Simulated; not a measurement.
**What other settings do to the phonons of InSe monolayer**

Which inputs matter for the phonons of InSe monolayer, and which break the run?

Calculated with an electronic-structure code; DFT PBEsol, scalar-relativistic, plane waves, PAW.

## 1. The starting structure

The cell holds 4 atoms: 2 In and 2 Se. Cell: a = 3.996 Å, b = 3.996 Å, c = 34.100 Å, α = 90.0°, β = 90.0°, γ = 120.0°. Vacuum lies along c.

## 2. Linear response at the zone centre

The cell comes from relaxations at this level that are not shown. The zone centre comes first: it holds the modes that light can see, as far as symmetry allows. The response to a homogeneous field gives the Born charges and the dielectric tensor, and its change with displacement the Raman tensors.

input.yaml

```yaml
crystal:
  lattice:
    - [3.9959528346, 0.0, 0.0]
    - [-1.9979764173, 3.4605966671, 0.0]
    - [0.0, 0.0, 34.09996]
  atoms:
    - { symbol: In, position: [0.3333333333, 0.6666666667, 0.3632424786] }
    - { symbol: In, position: [0.3333333333, 0.6666666667, 0.2819195685] }
    - { symbol: Se, position: [0.6666666667, 0.3333333333, 0.4008687096] }
    - { symbol: Se, position: [0.6666666667, 0.3333333333, 0.2442933376] }
  periodic: [true, true, false]
kpoints:
  mp_grid: { grid: [9, 9, 1] }
hamiltonian:
  xc: pbesol
scf:
  occupations: { method: fixed }
output:
  eigenvalues: true
phonons:
  method: dfpt
  dielectric: true
  raman: true
```

Started as:

```console
$ dft run input.yaml --threads 8 --pin off --max-ram 14336MiB --backend cpu --events-out ev --progress --plain --runs-dir out
```

Numbers of over 12 decimals in the logs are rounded to 6 here.

What it wrote:

```text
Warning: phonons.dielectric: true without phonons.rigid_motions: the static dielectric tensor ε⁰ will be withheld (ε∞, Z* and the rows of modes are given); for a crystal or a slab, whose only rigid motions are the translations, set phonons.rigid_motions: translations
Warning: crystal.symmetry: narrowed to the stabiliser of the run's FFT grids — unitary ops 12 → 6. A phonons.method: dfpt run fills in the rows of the dynamical matrix that it does not solve by its symmetry operations, which is exact only for operations that map its FFT grids onto themselves: filled in by any other, the frequencies could depend on the order in which like atoms are typed, or, by more than the grids' own error, on where the crystal sits among the grids' points. Excluded: 6 operations. The run can therefore solve more perturbations, solve them on more k-points, or both, and cost more. [rest of the remark cut]
Engine: dft, aarch64-unknown-linux-gnu
Pseudopotentials: kind: paw
Pseudopotential: In, paw, valence charge 13, recommended cutoff 420 eV (normal), In.paw
Pseudopotential: Se, paw, valence charge 16, recommended cutoff 420 eV (normal), Se.paw
Functional definition: PBEsol
  exchange = pbesol_x
  correlation = pbesol_c
Crystal: 4 atoms, lattice volume = 471.547 Å³
Basis set: ecut = 420 eV, 9281 PW (Γ), exchange–correlation on 54×54×480 points (8 copies of the dense FFT grid, shifted against one another)
Bands: 35, of which v1, the nominal top of the filled ones, is band 29 counted from 1 (28 counted from 0)
Symmetry: 12 space group operations
k-points: 25 of 81 (irreducible under 2 space group operations, time reversal used)
Non-local potential: In, projectors of the file, l = 0: 2, l = 1: 2, l = 2: 2, l = 3: 2
Non-local potential: Se, projectors of the file, l = 0: 2, l = 1: 2, l = 2: 3, l = 3: 1
PAW form: soft (Blöchl's): semilocal exchange-correlation on the pseudo side does not see the compensation charge
PAW frozen core: In, regenerated for the run's functional, and the local potential with it (the file was generated under x = pbe(κ = 0.804, μ = 0.219515), c = pbe(β = 0.066725))
PAW frozen core: Se, regenerated for the run's functional, and the local potential with it (the file was generated under x = pbe(κ = 0.804, μ = 0.219515), c = pbe(β = 0.066725))
PAW one-centre angular grid: In, 590 points (default); XC on 64 Gauss nodes
PAW one-centre angular grid: Se, 590 points (default); XC on 64 Gauss nodes
Initial density: superposition of atomic densities (neutral atoms: chi_scale 0, normalization atom), corrected by the library's trained network
Initial wavefunctions: pseudopotential atomic-orbital guess
Functional: x = pbesol(κ = 0.804, μ = 0.123457), c = pbesol(β = 0.046)
SCF iter   1: F=—  HF=-21901.128222 eV  |F-HF|=—  |Δ(HF+E_count)|=         —  Δρ=2.32e-3  dr2=6.14e-2  ethr=1.77e-3  ⟨swp⟩=6.8  Hψ=3600  notcnv=0  defer=100
preconditioner: auto → Resta (q_TF=auto, 1.924 Å⁻¹)  ε∞=1.6  [insulator: Δε(μ)=1.650 eV  Ē_g=13.836 eV  n_scr=62 (ndim 8)  ℏωp=10.5 eV  f_vac=0.740  ε∞_Penn≈1.6  vacuum switching on, ρ_ref=1.4e-2 e/Å³]
SCF iter   2: F=—  HF=-21901.120008 eV  |F-HF|=—  |Δ(HF+E_count)|=   8.21e-3  Δρ=1.08e-3  dr2=2.80e-2  ethr=1.06e-4  ⟨swp⟩=4.1  Hψ=1839  notcnv=0  defer=100
SCF iter   3: F=—  HF=-21901.115203 eV  |F-HF|=—  |Δ(HF+E_count)|=   4.81e-3  Δρ=4.90e-4  dr2=1.48e-3  ethr=4.82e-5  ⟨swp⟩=3.6  Hψ=1138  notcnv=0  defer=100
SCF iter   4: F=—  HF=-21901.115366 eV  |F-HF|=—  |Δ(HF+E_count)|=   1.63e-4  Δρ=1.86e-4  dr2=1.53e-4  ethr=2.55e-6  ⟨swp⟩=3.0  Hψ=1608  notcnv=0  defer=100
SCF iter   5: F=—  HF=-21901.115383 eV  |F-HF|=—  |Δ(HF+E_count)|=   1.70e-5  Δρ=6.40e-5  dr2=1.80e-5  ethr=2.64e-7  ⟨swp⟩=2.7  Hψ=1598  notcnv=0  defer=100
SCF iter   6: F=—  HF=-21901.115395 eV  |F-HF|=—  |Δ(HF+E_count)|=   1.28e-5  Δρ=1.35e-5  dr2=1.13e-6  ethr=3.10e-8  ⟨swp⟩=2.8  Hψ=1334  notcnv=0  defer=100
SCF iter   7: F=—  HF=-21901.115433 eV  |F-HF|=—  |Δ(HF+E_count)|=   3.78e-5  Δρ=3.17e-6  dr2=5.91e-8  ethr=1.95e-9  ⟨swp⟩=3.0  Hψ=1632  notcnv=0  defer=100
SCF iter   8: F=—  HF=-21901.115433 eV  |F-HF|=—  |Δ(HF+E_count)|=   3.95e-8  Δρ=3.22e-7  dr2=3.01e-10  ethr=1.02e-10  ⟨swp⟩=2.9  Hψ=1741  notcnv=0  defer=100
SCF iter   9: F=—  HF=-21901.115433 eV  |F-HF|=—  |Δ(HF+E_count)|=   1.77e-9  Δρ=1.96e-7  dr2=2.69e-10  ethr=1.00e-12  ⟨swp⟩=27.3  Hψ=8671  notcnv=0
SCF iter  10: F=-21901.115433 eV  HF=-21901.115433 eV  |F-HF|=4.73e-11  |Δ(HF+E_count)|=  1.20e-10  Δρ=4.07e-8  dr2=8.45e-12  ethr=1.00e-12  ⟨swp⟩=6.6  Hψ=4992  notcnv=0
SCF 1 converged in 10 iterations: F = -21901.115433 eV  dr2 = 8.45e-12
  greatest PAW one-centre occupation: 1.000 electrons in one spin orbital (limit 2), on the Se atom at site 2 (counted from 0), in its partial waves of l = 2
NSCF: frozen V_eff on 2 k-points
DFPT response loops at Γ: preconditioner auto → none (the input reference at scf.mixing.eps_inf says where Resta's filter doesn't serve); β = 0.50; Broyden in place of MSR1
── the response to a field inside a basis, on 16×16×2 k-points: an SCF that follows is theirs, and a resumed run solves both again ──
Bands: 30, of which v1, the nominal top of the filled ones, is band 29 counted from 1 (28 counted from 0)
k-points: 136
Initial density: handed on by an earlier stage of this run
Initial wavefunctions: pseudopotential atomic-orbital guess (no wavefunctions were taken with the density)
Eigensolver: Dense (136 Hₖ)
SCF iter   1: F=—  HF=-21901.084655 eV  |F-HF|=—  |Δ(HF+E_count)|=         —  Δρ=5.51e-5  dr2=6.03e-6  ethr=1.00e-1
preconditioner: auto → Resta (q_TF=auto, 1.924 Å⁻¹)  ε∞=1.8  [insulator: Δε(μ)=1.685 eV  Ē_g=12.011 eV  n_scr=62 (ndim 8)  ℏωp=10.5 eV  f_vac=0.739  ε∞_Penn≈1.8  vacuum switching on, ρ_ref=1.0e-2 e/Å³]
SCF iter   2: F=—  HF=-21901.084659 eV  |F-HF|=—  |Δ(HF+E_count)|=   3.90e-6  Δρ=2.81e-5  dr2=1.54e-6  ethr=1.04e-8
SCF iter   3: F=—  HF=-21901.084661 eV  |F-HF|=—  |Δ(HF+E_count)|=   1.86e-6  Δρ=5.50e-6  dr2=2.28e-7  ethr=2.66e-9
SCF iter   4: F=—  HF=-21901.084661 eV  |F-HF|=—  |Δ(HF+E_count)|=   4.81e-8  Δρ=1.84e-6  dr2=7.38e-8  ethr=3.93e-10
SCF iter   5: F=—  HF=-21901.084661 eV  |F-HF|=—  |Δ(HF+E_count)|=   8.26e-9  Δρ=6.50e-7  dr2=2.10e-9  ethr=1.27e-10
SCF iter   6: F=-21901.084661 eV  HF=-21901.084661 eV  |F-HF|=1.02e-10  |Δ(HF+E_count)|=   2.27e-9  Δρ=1.42e-7  dr2=9.25e-11  ethr=3.63e-12
SCF 1 converged in 6 iterations: F = -21901.084661 eV  dr2 = 9.25e-11
DFPT response loops at Γ: mixed as the last ones told, above
DFPT response loops at Γ: mixed as the last ones told, above
SCF converged after 10 iterations
Free energy (F): -21901.115433 eV
Harris-Foulkes:  -21901.115433 eV  (|F-HF|=4.73e-11)
Internal energy: -21901.115433 eV  (E = F + TS)
E sigma→0 (E₀):  -21901.115433 eV
Fermi energy:    -6.008170 eV
--- Per-component energies (eV) ---
  E_band       = -1637.068943
  E_kinetic    = 723.212628
  E_local      = -138881.777072  (includes V_loc(G=0)·N_el)
  E_nonlocal   = -448.507651
  E_hartree    = 68767.636912
  E_xc         = -632.723330
  E_vxc        = -394.720897  (∫ρ·V_xc dr)
  E_paw        = -11904.139384  (= ΣΔE_a)
  E_vpaw       = -170.548788  (= ΣTr[D̂ρ^β])
  E_aug_tail   = -0.001153  (compensation charges beyond the density's cutoff)
  E_ewald      = 60472.694910
  E_core_change = 2.488706  (= ΣΔE_core)
  E_smearing   = -0.000000  (= −TS)
  E_closure    = 0.000000  (closes the sum)
  Σ components = -21901.115433   (vs F -21901.115433, Δ=0.00e0)
--- Band table (eV; the first three rows and the last of 25) ---
  k-point 0: bands = [... 25 lower, -6.4579, -6.3799, -6.3799, -6.0818, -4.3586, -3.1966, -0.9076 (-0.9076°), -0.9076 (-0.9076°), ... 2 higher]
  k-point 1: bands = [... 25 lower, -7.0312, -6.6142, -6.5179, -6.0170, -3.7619, -2.5813, -1.5373 (-1.5373°), -0.7845 (-0.7845°), ... 2 higher]
  k-point 2: bands = [... 25 lower, -7.7166, -6.9673, -6.8332, -6.0404, -3.1981, -2.9193, -1.2231 (-1.2231°), -1.0228 (-1.0228°), ... 2 higher]
  k-point 24: bands = [... 25 lower, -8.3356, -8.0478, -7.5463, -6.4477, -2.9666, -2.8268, -1.9086, -0.6204, ... 2 higher]
  ° read free of the cell's end (the report's vacuum.weakly_bound_levels)
--- Phonons (Γ-DFPT): 8 representative perturbations + reference, on 25 of 81 k-points (Σ response iterations 30) ---
  ASR residual: 6.134e-5 → 0.000e0 eV/Å²; symmetrization residual: 9.470e-5 eV/Å²
  The last average, over the group as it would stand without the narrowing to the FFT grids, took up to 1.831e-5 eV/Å² of the zone centre's force constants
  ASR residual per site (eV/Å²): 6.13e-5 5.81e-5 5.26e-5 3.51e-5
  Γ frequencies (cm⁻¹): 0.00 0.00 0.00 36.29 36.29 105.90 169.51 169.51 173.49 173.49 198.93 226.42
  ε∞ (high-frequency dielectric tensor):
        2.738586     0.000000     0.000000
        0.000000     2.738586     0.000000
        0.000000     0.000000     1.211953
  α∞ (the layer's polarisability for a field applied outside it; Å, Gaussian; ε∞ is over the cell's 34.100 Å):
        4.717808     0.000000     0.000000
        0.000000     4.717808     0.000000
        0.000000     0.000000     0.575153
  ε⁰ (static dielectric tensor): not given — the deck does not say what the cell's rigid motions are, and on a molecule in a box or a wire the rigid rotations would enter the sum over the modes at Γ. For a crystal or a slab, whose only rigid motions are the translations, set phonons.rigid_motions: translations.
  Born effective charges Z* (e; rows j = field, columns β = displacement):
    site 0:
         2.37650    0.00000   -0.00000
         0.00000    2.37650    0.00000
         0.00000    0.00000    0.16561
    site 1:
         2.37650    0.00000    0.00000
         0.00000    2.37650   -0.00000
        -0.00000   -0.00000    0.16561
    site 2:
        -2.37650   -0.00000   -0.00000
        -0.00000   -2.37650    0.00000
        -0.00000    0.00000   -0.16561
    site 3:
        -2.37650   -0.00000    0.00000
        -0.00000   -2.37650   -0.00000
        -0.00000   -0.00000   -0.16561
  Z* charge neutrality: 5.344e-3 e pre-enforcement
  solved inside a basis spanned on kpoints, on 16×16×2 k-points transformed towards the longest dipole: ε∞ is read to err by 1.1e-2, Z* by 1.9e-2 e (field_mesh: kpoints solves on kpoints); Z* is corrected for what the basis lacks
  Raman tensors (in the event stream and the table raman_tensors.tsv): an entry may err by 3.7e-1 Å², one of the second-order susceptibility by 5.4e-1 pm/V (basis, points and sum rule); their sum over the sites missed zero by 3.065e-4 Å² ahead of its enforcement
  optical modes at Γ without the LO–TO term, one row a degenerate level:
      ω (cm⁻¹)  modes    IR ((D/Å)²/amu)  static Raman (Å⁴/amu)  depolarisation
         36.29      2             0.0000                 0.2903           0.750
        105.90      1             0.0000                52.6890           0.092
        169.51      2             0.0000                 0.3405           0.750
        173.49      2            11.1391                 0.7130           0.750
        198.93      1             0.0270                 0.0000               —
        226.42      1             0.0000               169.2408           0.118
```

Wall time 18 min (8 threads of Arm Neoverse V2, shared host); peak memory 5.7 GiB.

This step gave:

| Quantity | Value |
| --- | --- |
| gap on the k-mesh | 1.650 eV |
| sum-rule residual before enforcement | 6.13e-5 eV/Å² |
| miss of the charge sum rule | 0.005344 e |
| estimated error of the dielectric tensor | 0.01087 |
| estimated error of the Born charges | 0.01877 e |
| point group | -6m2 |
| area per atom | 3.457 Å² |
| highest optical mode at the zone centre (no LO-TO term) | 226.4 cm⁻¹ |
| lowest optical zone-centre mode | 36.29 cm⁻¹ |
| largest Born charge (third of the trace) | 1.640 e |

Without the LO-TO term. Patterns of degenerate modes are one choice out of their space. The modes at Γ (shares of kinetic energy by element, %):

```
mode  frequency (cm⁻¹)  symmetry  In %  Se %
   1               0.0  acoustic    59    41
   2               0.0  acoustic    59    41
   3               0.0  acoustic    59    41
   4              36.3       E''    62    38
   5              36.3       E''    62    38
   6             105.9       A1'    30    70
   7             169.5       E''    38    62
   8             169.5       E''    38    62
   9             173.5        E'    41    59
  10             173.5        E'    41    59
  11             198.9      A2''    41    59
  12             226.4       A1'    70    30
```

Displacements in mode 5 (36.3 cm⁻¹), the largest set to 1:
```
In1 -1.00 -0.01  0.00
In2  1.00  0.01  0.00
Se3 -0.95 -0.01  0.00
Se4  0.95  0.01  0.00
```

Displacements in mode 11 (198.9 cm⁻¹), the largest set to 1:
```
In1  0.00  0.00 -0.69
In2  0.00  0.00 -0.69
Se3  0.00  0.00  1.00
Se4  0.00  0.00  1.00
```

Before it was imposed, the acoustic sum rule was missed by 6.1e-5 eV/Å² and the charge sum rule by 0.0053 e. Small misses are needed for a sound result but don't prove that mesh and cutoff are converged. The lowest optical mode is real, 36.3 cm⁻¹.

## 3. Phonons on a q mesh

Stability and thermal properties need the whole zone. Linear response on a 3×3×1 q mesh gives force constants as far as a supercell of that size would, and the tensors from the zone-centre run are typed in so that the long-range dipole term is interpolated apart.

input.yaml, the sections that differ from step 2:

```yaml
phonons:
  method: dfpt
  qmesh: [3, 3, 1]
  temperatures: { t_max: 1000, t_step: 50 }
  qpath:
    path:
      - [0.0, 0.0, 0.0]
      - [0.5, 0.0, 0.0]
      - [0.33333333, 0.33333333, 0.0]
      - [0.0, 0.0, 0.0]
    npoints: 10
  isolated: true
  non_analytic_term:
    high_frequency_dielectric_tensor: [[2.7386, 0.0, 0.0], [0.0, 2.7386, 0.0], [0.0, 0.0, 1.212]]
    born_effective_charges:
      - { species: In, tensor: [[2.3765, 0.0, 0.0], [0.0, 2.3765, 0.0], [0.0, 0.0, 0.1656]] }
      - { species: In, tensor: [[2.3765, 0.0, 0.0], [0.0, 2.3765, 0.0], [0.0, 0.0, 0.1656]] }
      - { species: Se, tensor: [[-2.3765, 0.0, 0.0], [0.0, -2.3765, 0.0], [0.0, 0.0, -0.1656]] }
      - { species: Se, tensor: [[-2.3765, 0.0, 0.0], [0.0, -2.3765, 0.0], [0.0, 0.0, -0.1656]] }
    source: "zone-centre run at this cell"
# crystal, kpoints, hamiltonian, scf, output: as in step 2
```

What it wrote:

```text
Warning: phonons: the dynamical matrix that this run interpolates holds no multipole term above the dipole-dipole one, and a site of this crystal is no centre of inversion, so its interpolated transverse optical and acoustic branches and sound speeds can stay off near Gamma, and the density of states and the thermodynamics with them. What a run solves at a wave vector of phonons.qpoints, Gamma apart, where the deck admits one, is free of this, and under fd what a larger phonons.supercell samples
[...]
Crystal: 4 atoms, lattice volume = 471.547 Å³
Basis set: ecut = 420 eV, 9281 PW (Γ), exchange–correlation on 54×54×480 points (8 copies of the dense FFT grid, shifted against one another)
Bands: 35, of which v1, the nominal top of the filled ones, is band 29 counted from 1 (28 counted from 0)
Symmetry: 12 space group operations
k-points: 12 of 81 (irreducible under 6 space group operations, time reversal used)
[...]
SCF iter   1: F=—  HF=-21901.128418 eV  |F-HF|=—  |Δ(HF+E_count)|=         —  Δρ=2.31e-3  dr2=6.13e-2  ethr=1.77e-3  ⟨swp⟩=6.8  Hψ=1724  notcnv=0  defer=48
[...]
SCF iter  11: F=-21901.115433 eV  HF=-21901.115433 eV  |F-HF|=1.46e-10  |Δ(HF+E_count)|=  1.46e-11  Δρ=1.96e-8  dr2=2.97e-12  ethr=1.00e-12  ⟨swp⟩=25.2  Hψ=3676  notcnv=0
SCF 1 converged in 11 iterations: F = -21901.115433 eV  dr2 = 2.97e-12
[...]
NSCF: frozen V_eff on 12 k-points
[...]
DFPT response loops at q = (0, 0, 0) (fractional): preconditioner auto → none (the input reference at scf.mixing.eps_inf says where Resta's filter doesn't serve); β = 0.50; Broyden in place of MSR1
[...]
SCF converged after 11 iterations
Free energy (F): -21901.115433 eV
[...]
Internal energy: -21901.115433 eV  (E = F + TS)
E sigma→0 (E₀):  -21901.115433 eV
Fermi energy:    -6.008169 eV
[...]
--- Band table (eV; the first three rows and the last of 12) ---
  k-point 0: bands = [... 25 lower, -6.4579, -6.3799, -6.3799, -6.0818, -4.3586, -3.1966, -0.9076 (-0.9076°), -0.9076 (-0.9076°), ... 2 higher]
  k-point 1: bands = [... 25 lower, -7.0312, -6.6142, -6.5179, -6.0170, -3.7619, -2.5813, -1.5373 (-1.5373°), -0.7845 (-0.7845°), ... 2 higher]
  k-point 2: bands = [... 25 lower, -7.7166, -6.9673, -6.8332, -6.0404, -3.1981, -2.9193, -1.2231 (-1.2231°), -1.0228 (-1.0228°), ... 2 higher]
  k-point 11: bands = [... 25 lower, -8.8530, -7.7855, -7.3020, -7.1061, -3.4917, -2.8019, -1.9593, -0.9782, ... 2 higher]
  ° read free of the cell's end (the report's vacuum.weakly_bound_levels)
--- Phonons (Γ-DFPT): 8 representative perturbations + reference (Σ response iterations 28) ---
  ASR residual: 3.868e-5 → 0.000e0 eV/Å²; symmetrization residual: 2.508e-5 eV/Å²
[...]
ASR residual per site (eV/Å²): 3.87e-5 3.35e-5 3.79e-5 4.53e-6
[...]
--- Phonons (arbitrary-q DFPT): 3 irreducible q on the 3×3×1 mesh ---
  q = [0.0000, 0.0000, 0.0000] (star 1, of the zone-centre solve; hermiticity 4.30e-6, symmetrization 8.18e-12, taken by the last average 1.83e-6): -0.00 -0.00 -0.00 36.29 36.29 105.90 169.51 169.51 173.48 173.48 198.93 226.42
  q = [0.0000, 0.3333, 0.0000] (star 6, 12 solved perturbations on 45 of 81 k-point pairs; hermiticity 3.78e-6, symmetrization 6.11e-10, taken by the last average 2.09e-6): 38.65 42.26 58.01 59.04 85.54 115.98 171.02 172.68 175.08 194.84 195.10 222.98
  q = [0.3333, 0.3333, 0.0000] (star 2, 8 solved perturbations in 256 linear systems a pass and spin channel, the states on 45 of 81 k-point pairs; hermiticity 1.41e-5, symmetrization 1.32e-6, taken by the last average 2.69e-6): 44.32 45.47 74.79 86.69 87.39 120.96 175.62 180.63 184.04 184.94 188.57 220.05
  sum rule: each row above includes the acoustic sum rule's correction from the zone centre's row sums; it moved no ω² by more than (0.36 cm⁻¹)²
  mesh force constants: q→R imaginary residual 0.00e0; ASR residual 3.868e-5 → 0.000e0 eV/Å²; symmetrization residual 7.105e-15 eV/Å²
  interpolated dispersion: 31 rows × 12 modes
  density of states and harmonic sums: on the 18×18×1 q-mesh, interpolated from the force constants of a 3×3×1 supercell (with the dipole–dipole term of supplied tensors)
  largest difference from the sums on the solved wave vectors: F 9.05e-2 eV, S 1.15e-4 and C_V 2.47e-5 eV/K
  zero-point energy: 0.094700 eV/cell   skipped modes (ω ≤ 0): 5, of them read as no rigid motion or as one in doubt: 2 (3.704e-2 modes/cell left out, lowest -6.11 cm⁻¹)   left out of the sums: 3.86e-3 of the cell's modes: C_V's classical limit lies that fraction below 3 k_B per atom; for a crystal, a wire or a layer, F and S can be off by more, and a phonons.interpolated_qmesh denser along its periods is the remedy for the sampling
```

The job ended after 3.9 min (8 threads; peak memory 2.8 GiB).

Numbers from this step:

```yaml
sum_rule_residual_before_enforcement: 3.87e-5 eV/Å²
lowest_frequency_on_the_path: -6.178 cm⁻¹
highest_frequency_on_the_path_or_at_a_solved_wavevector: 226.4 cm⁻¹
lowest_mode_on_the_q_mesh_acoustic_modes_at_gamma_apart: 36.29 cm⁻¹
```

Frequencies (cm⁻¹) solved at each irreducible wavevector; negative means imaginary. Frequencies by wavevector, by row:

```
q in reciprocal lattice units  star  mode 1  mode 2  mode 3  mode 4  mode 10  mode 11  mode 12
                        0 0 0     1       0       0       0    36.3    173.5    198.9    226.4
                   0 0.3333 0     6    38.6    42.3      58      59    194.8    195.1      223
              0.3333 0.3333 0     2    44.3    45.5    74.8    86.7    184.9    188.6    220.1
```

Symmetry leaves 3 wavevectors to solve. The lowest mode among them, the acoustic zeros apart, lies at Γ and is real, 36.3 cm⁻¹. Between them the interpolated path dips to 6i cm⁻¹.

(Continued in part 2 of 2.)

[Logs are printed without paths, hosts, clocks, repeated set-up lines and the standing remarks that a program may print on its own settings, such as how far it seeks lower states.]

[Hosts, paths, dates, database ids (printed as entryN), source tags and the programs' standing remarks are cut or masked in the printed files.]
